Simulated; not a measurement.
# Electron–phonon scattering in ZnGaMo in the AlB2 type

Question: is the lattice of ZnGaMo in the AlB2 type stable, and if so, what are its coupling constant and resistivity?

Method: DFT PBEsol, scalar-relativistic, plane waves, PAW; PAW set soft_1.

This is a report of a sequence of runs, with most program output left out.

The structure was built from a prototype and need not be the compound's stable phase.

### 1. The starting structure

Symmetry: P-6m2, No. 187, hexagonal system. Conventional cell: a = 3.812 Å, b = 3.812 Å, c = 4.002 Å, α = 90.00°, β = 90.00°, γ = 120.00°. Nearest to Mo lie 6 Ga at 2.97 Å and 6 Zn at 2.97 Å. Nearest to Ga lie 3 Zn at 2.20 Å and 6 Mo at 2.97 Å. Nearest to Zn lie 3 Ga at 2.20 Å and 6 Mo at 2.97 Å. Farther neighbours are not listed.

### 2. Rough relaxation

The start is far from rest, so a relaxation with loose thresholds does the first part.

Contents of input.yaml:

```yaml
crystal:
  lattice:
    - [3.81157, 0.0, 0.0]
    - [-1.90579, 3.30092, 0.0]
    - [0.0, 0.0, 4.00215]
  atoms:
    - { symbol: Mo, position: [0.0, 0.0, 0.0] }
    - { symbol: Ga, position: [0.33333333, 0.66666667, 0.5] }
    - { symbol: Zn, position: [0.66666667, 0.33333333, 0.5] }
kpoints:
  mp_grid: { grid: [6, 6, 6] }
hamiltonian:
  xc: pbesol
  pseudopotentials: { kind: paw, paw: { folder: soft_1 }, xc_functional: pbe }
scf:
  occupations: { method: gaussian, width: 0.1 }
output:
  forces: true
  stress: true
  eigenvalues: true
relax:
  adjacent_minimum: "off"
  f_tol: 0.05
  max_steps: 80
  cell: { stress_tol: 0.5 }
```

Started as:

```bash
$ dft run input.yaml --threads 4 --pin off --max-ram 12288MiB --backend cpu --events-out ev --progress --plain --runs-dir out
```

The job ended after 18 s (4 threads of Arm Neoverse V2, shared host; peak memory 0.4 GiB).

Step by step:

```csv
step,energy less that of the first step (eV),largest force component (eV/Å),pressure (GPa),volume (Å³)
1,0.0000,0.0000,-8.31,50.35
2,-0.4781,0.0000,-6.30,48.33
3,-0.8976,0.0000,-4.33,46.62
4,-1.2340,0.0000,-1.87,45.02
5,-1.4887,0.0000,-1.45,44.19
6,-1.6702,0.0000,2.49,42.72
7,-1.9304,0.0000,3.05,42.15
8,-1.9732,0.0000,-0.06,42.90
9,-1.9953,0.0000,-3.36,43.65
10,-2.0066,0.0000,0.32,42.72
11*,-2.0106,0.0000,0.58,42.72
12,-2.0110,0.0000,0.02,42.86
13*,-2.0110,0.0000,0.02,42.86
```

Relaxation steps marked * repeat the geometry before them on a plane-wave basis chosen anew for their cell, so energy and pressure can jump there.

Forces are held to the 12 operations that the run works with; a distortion that breaks them can't arise in this run.

```csv
cell as run,before,after,change
a (Å),3.812,4.274,+12.1 %
b (Å),3.812,4.274,+12.1 %
c (Å),4.002,2.710,-32.3 %
volume (Å³/atom),16.78,14.29,-14.9 %
```

The relaxed structure:

```
Mo Ga Zn
1.0
     4.27372    0.00000    0.00000
    -2.13686    3.70114    0.00000
     0.00000    0.00000    2.70961
Mo Ga Zn
1 1 1
Direct
  0.00000 0.00000 0.00000
  0.33333 0.66667 0.50000
  0.66667 0.33333 0.50000
```

This step gave:

| Property | Result |
| --- | --- |
| pressure | 0.02473 GPa |
| volume per atom | 14.29 Å³/atom |
| metallic on mesh | yes |
| gap on the k-mesh | 0 eV |

The largest force is now zero by symmetry and the largest stress component 0.046 GPa.

### 3. Relaxing cell and atoms

Lattice constant and positions set the bands and the force constants, so the cell is relaxed first.

input.yaml, the sections that differ from step 2:

```yaml
crystal:
  lattice:
    - [4.2737156774, 3.2368e-06, 0.0]
    - [-2.1368606418, 3.7011447268, 0.0]
    - [0.0, 0.0, 2.7096102428]
  atoms:
    - { symbol: Mo, position: [0.0, 0.0, 0.0] }
    - { symbol: Ga, position: [0.3333333333, 0.6666666667, 0.5] }
    - { symbol: Zn, position: [0.6666666667, 0.3333333333, 0.5] }
kpoints:
  mp_grid: { grid: [9, 9, 10] }
relax:
  adjacent_minimum: "off"
  f_tol: 0.005
  max_steps: 80
  cell: { stress_tol: 0.05 }
# hamiltonian, scf, output: as in step 2
```

It took 12 s on 4 threads; peak memory 0.45 GiB; 46 s of CPU time.

Step by step:

```csv
step,energy less that of the first step (eV),largest force component (eV/Å),pressure (GPa),volume (Å³)
1,0.0000,0.0000,-0.07,42.86
2,-0.0001,0.0000,0.12,42.82
3,-0.0001,0.0000,-0.06,42.86
4,-0.0001,0.0000,0.00,42.85
5,-0.0001,0.0000,0.00,42.85
```

The log counts 1 steps on a newly chosen plane-wave basis, not all of them marked here; energy and pressure can jump at such steps.

```csv
"conventional cell, symmetrised",before,after,change
a (Å),4.274,4.277,+0.1 %
b (Å),4.274,4.277,+0.1 %
c (Å),2.710,2.705,-0.2 %
volume (Å³/atom),14.29,14.28,-0.0 %
```

The relaxed structure:

```
Mo Ga Zn
1.0
     4.27678    0.00000    0.00000
    -2.13839    3.70380    0.00000
     0.00000    0.00000    2.70491
Mo Ga Zn
1 1 1
Direct
  0.00000 0.00000 0.00000
  0.33333 0.66667 0.50000
  0.66667 0.33333 0.50000
```

This step gave:

* pressure: -1.04e-5 GPa
* volume per atom: 14.28 Å³/atom

The largest force is now zero by symmetry and the largest stress component 8.4e-4 GPa.

### 4. Relaxing tightly for phonons

No force is left; the cell is relaxed once more with another smearing and tight thresholds.

input.yaml, the sections that differ from step 3:

```yaml
crystal:
  lattice:
    - [4.2767841012, 3.2391e-06, 0.0]
    - [-2.1383948558, 3.7038020586, 0.0]
    - [0.0, 0.0, 2.7049082792]
  atoms:
    - { symbol: Mo, position: [0.0, 0.0, 0.0] }
    - { symbol: Ga, position: [0.3333333333, 0.6666666667, 0.5] }
    - { symbol: Zn, position: [0.6666666667, 0.3333333333, 0.5] }
kpoints:
  mp_grid: { grid: [9, 9, 12] }
scf:
  occupations: { method: methfessel_paxton, width: 0.2 }
relax:
  adjacent_minimum: "off"
  f_tol: 0.001
  max_steps: 60
  cell: { stress_tol: 0.01 }
# hamiltonian, output: as in step 3
```

It took 13 s on 4 threads; peak memory 0.46 GiB; 49 s of CPU time.

The steps of the relaxation:

```csv
step,energy less that of the first step (eV),largest force component (eV/Å),pressure (GPa),volume (Å³)
1,0.0000,0.0000,0.05,42.85
2,-0.0002,0.0000,-0.14,42.89
3,-0.0002,0.0000,0.09,42.83
4,-0.0002,0.0000,0.00,42.85
5,-0.0002,0.0000,0.00,42.85
```

The log counts 1 steps on a newly chosen plane-wave basis, not all of them marked here; energy and pressure can jump at such steps.

```csv
"conventional cell, symmetrised",before,after,change
a (Å),4.277,4.272,-0.1 %
b (Å),4.277,4.272,-0.1 %
c (Å),2.705,2.711,+0.2 %
volume (Å³/atom),14.28,14.28,+0.0 %
```

The relaxed structure:

```xyz
3
Lattice="4.2723 0.0000 0.0000 -2.1361 3.6999 0.0000 0.0000 0.0000 2.7111" Properties=species:S:1:pos:R:3 pbc="T T T"
Mo    0.0000    0.0000    0.0000
Ga    0.0000    2.4666    1.3555
Zn    2.1361    1.2333    1.3555
```

Numbers from this step:

```yaml
pressure: -5.49e-4 GPa
```

The largest force is now zero by symmetry and the largest stress component 0.0013 GPa, small enough for phonons.

### 5. Lattice stability: q 2×2×2, k 4×4×6

Couplings are defined for a stable lattice alone, so phonons come first.

Contents of input.yaml:

```yaml
crystal:
  lattice:
    - [4.2722520558, 3.2357e-06, 0.0]
    - [-2.1361288301, 3.6998771939, 0.0]
    - [0.0, 0.0, 2.711051166]
  atoms:
    - { symbol: Mo, position: [0.0, 0.0, 0.0] }
    - { symbol: Ga, position: [0.3333333333, 0.6666666667, 0.5] }
    - { symbol: Zn, position: [0.6666666667, 0.3333333333, 0.5] }
kpoints:
  mp_grid: { grid: [4, 4, 6] }
hamiltonian:
  xc: pbesol
  pseudopotentials: { kind: paw, paw: { folder: soft_1 }, xc_functional: pbe }
scf:
  occupations: { method: methfessel_paxton, width: 0.2 }
output:
  eigenvalues: true
phonons:
  method: dfpt
  qmesh: [2, 2, 2]
  temperatures: { t_max: 1000, t_step: 50 }
  qpath:
    path:
      - [[0.0, 0.0, 0.0], [0.5, 0.0, 0.0], [0.33333333, 0.33333333, 0.0], [0.0, 0.0, 0.0], [0.0, 0.0, 0.5], [0.5, 0.0, 0.5], [0.33333333, 0.33333333, 0.5], [0.0, 0.0, 0.5]]
      - [[0.5, 0.0, 0.5], [0.5, 0.0, 0.0]]
      - [[0.33333333, 0.33333333, 0.5], [0.33333333, 0.33333333, 0.0]]
    npoints: 10
```

Wall time 38 s (4 threads); peak memory 0.52 GiB.

Numbers from this step:

| Property | Result |
| --- | --- |
| zero point energy | 0.09019 eV/cell |
| share of imaginary modes in the plain interpolation between solved wavevectors | 0 |
| highest frequency, solved or plainly interpolated | 270.1 cm⁻¹ |
| Debye temperature (second moment) | 320 K |

Solved on the 2×2×2 mesh alone; all other wavevectors are interpolated. The phonon branches at the labelled points (cm⁻¹):

```csv
point,branch 1,branch 2,branch 3,branch 4,branch 5,branch 6,branch 7,branch 8,branch 9
Γ,0,0,0,89,141,186,186,252,252
halfway,38,60,89,116,140,159,168,249,261
M,77,79,100,118,135,148,186,229,267
halfway,85,88,99,114,134,139,197,228,263
K,90,98,106,112,120,132,215,220,259
halfway,46,68,89,130,139,153,164,248,261
Γ,0,0,0,89,141,186,186,252,252
halfway,97,97,115,134,177,196,196,248,248
A,131,131,138,192,203,210,210,244,244
halfway,123,128,130,155,191,197,218,241,247
L,24,114,154,163,170,172,211,246,250
halfway,49,114,133,157,179,183,210,223,265
H,87,90,113,162,186,195,198,209,270
halfway,121,121,132,146,188,198,216,232,254
A,131,131,138,192,203,210,210,244,244
jump to L,24,114,154,163,170,172,211,246,250
halfway,76,114,128,131,148,169,190,236,260
M,77,79,100,118,135,148,186,229,267
jump to H,87,90,113,162,186,195,198,209,270
halfway,80,86,112,149,158,166,207,214,264
K,90,98,106,112,120,132,215,220,259
```

Lowest modes at the softest wavevector of the mesh. The modes at q = (0.500, 0.000, 0.500) (shares of kinetic energy by element, %):

```csv
mode,frequency (cm⁻¹),Mo %,Ga %,Zn %
1,23.8,67,14,19
2,114.1,0,52,48
3,153.7,70,15,16
4,162.6,4,27,69
5,170.1,100,0,0
6,172.0,0,52,48
```

Displacements in mode 1 (23.8 cm⁻¹), the largest set to 1, in the home cell:
```
Mo1 1.00 0.58 0.00
Ga2 0.00 0.00 0.62
Zn3 0.00 0.00 0.73
```

Displacements in mode 5 (170.1 cm⁻¹), the largest set to 1, in the home cell:
```
Mo1 -0.58  1.00  0.00
Ga2  0.00  0.00  0.00
Zn3  0.00  0.00  0.00
```

Among the solved wavevectors the lowest mode, translations apart, is 23.8 cm⁻¹, so these are real on this k mesh.

### 6. Electron–phonon run: q 2×2×2, k 4×4×6, scattering 8×8×12

A first run on coarse meshes.

Edit input.yaml of step 5 so:

```diff
@@ -28 +28,6 @@
     npoints: 10
+  electrical_resistivity:
+    mesh: [8, 8, 12]
+    temperatures: [20.0, 50.0, 77.0, 100.0, 150.0, 200.0, 300.0, 400.0, 600.0, 800.0]
+  superconductivity: { mesh: [8, 8, 12], eliashberg_equations: false }
+  electron_occupations: "off"
```

Run time: 74 s. Hardware: 4 threads; peak memory 0.61 GiB.

This step gave:

| Quantity | Value |
| --- | --- |
| resistivity at 300 K | 27.26 μΩ cm, mean of the axes |
| coupling constant λ | 0.5394 |
| density of states at the Fermi level | 0.7325 states/eV a spin and cell |
| log mean phonon energy ħω_log | 10.5 meV |
| transport coupling constant λ_tr | 0.5311, 0.5311, 0.4245 (xx, yy, zz) |
| Drude plasma energy | 4.007, 4.007, 6.02 eV (xx, yy, zz) |
| resistivity times mean free path | 16.02, 16.02, 7.497 × 10⁻¹⁶ Ω m² (xx, yy, zz) |
| second-moment phonon energy ħω₂ | 14.06 meV |

The Eliashberg function α²F has structure finer than the step of the table below, so its rows give means over 1 meV, whole bins alone (the curve runs from 0.13 to 33.2 meV). Peaks (meV: height): α²F 8.7: 0.327, 9.8: 0.314, 18.4: 0.197, 22.5: 0.183, 32.4: 0.167; α²F tr 9.8: 0.374, 11.3: 0.260, 18.4: 0.253, 22.5: 0.180, 32.4: 0.249.

Table of Eliashberg function α²F by phonon energy; means over each step:

```csv
phonon energy (meV),α²F,α²F tr
1,2.0e-5,0
2,3.0e-4,8.6e-5
3,0.00230,0.00106
4,0.0186,0.00959
5,0.0551,0.0277
6,0.0980,0.0492
7,0.146,0.0796
8,0.202,0.126
9,0.296,0.218
10,0.267,0.307
11,0.185,0.215
12,0.150,0.172
13,0.132,0.132
14,0.131,0.123
15,0.0788,0.0995
16,0.0947,0.116
17,0.160,0.195
18,0.174,0.213
19,0.146,0.185
20,0.0960,0.116
21,0.139,0.144
22,0.168,0.165
23,0.144,0.158
24,0.111,0.131
25,0.0659,0.0685
26,0.0539,0.0416
27,0.0176,0.0174
28,0.0152,0.0195
29,0.0490,0.0656
30,0.0479,0.0627
31,0.0567,0.0618
32,0.0800,0.104
```

Resistivity, by row:

```csv
T (K),ρ_xx (μΩ cm),ρ_yy,ρ_zz,"ρ by Ziman's lowest order, mean","ρ by relaxation times, mean",within 2 % of the coarser mesh
20,0.1868,0.1868,0.04658,0.249,0.2072,no
50,2.684,2.684,0.8227,2.633,2.663,no
77,6.124,6.124,1.999,5.657,5.878,no
100,9.221,9.221,3.096,8.338,8.736,no
150,15.84,15.84,5.457,14.1,14.83,no
200,22.24,22.24,7.724,19.73,20.73,no
300,34.83,34.83,12.13,30.89,32.3,no
400,47.41,47.41,16.54,42.14,43.84,no
600,72.77,72.77,25.73,65.18,67.07,no
800,98.23,98.23,35.54,88.91,90.46,no
```

By its own test the run is not converged in the mesh. λ = 0.539 and 27.3 μΩ cm at 300 K. The run's own test puts 32 % between its two finest meshes on the component of the resistivity at 300 K that moves most, so it is not converged. By the run's own test λ moves by 44 % between its two finest scattering meshes.

[end of part 1 of 2]

[Logs are printed without paths, hosts, clocks, repeated set-up lines and the standing remarks that a program may print on its own settings, such as how far it seeks lower states.]

[Hosts, paths, dates, database ids (printed as entryN), source tags and the programs' standing remarks are cut or masked in the printed files.]
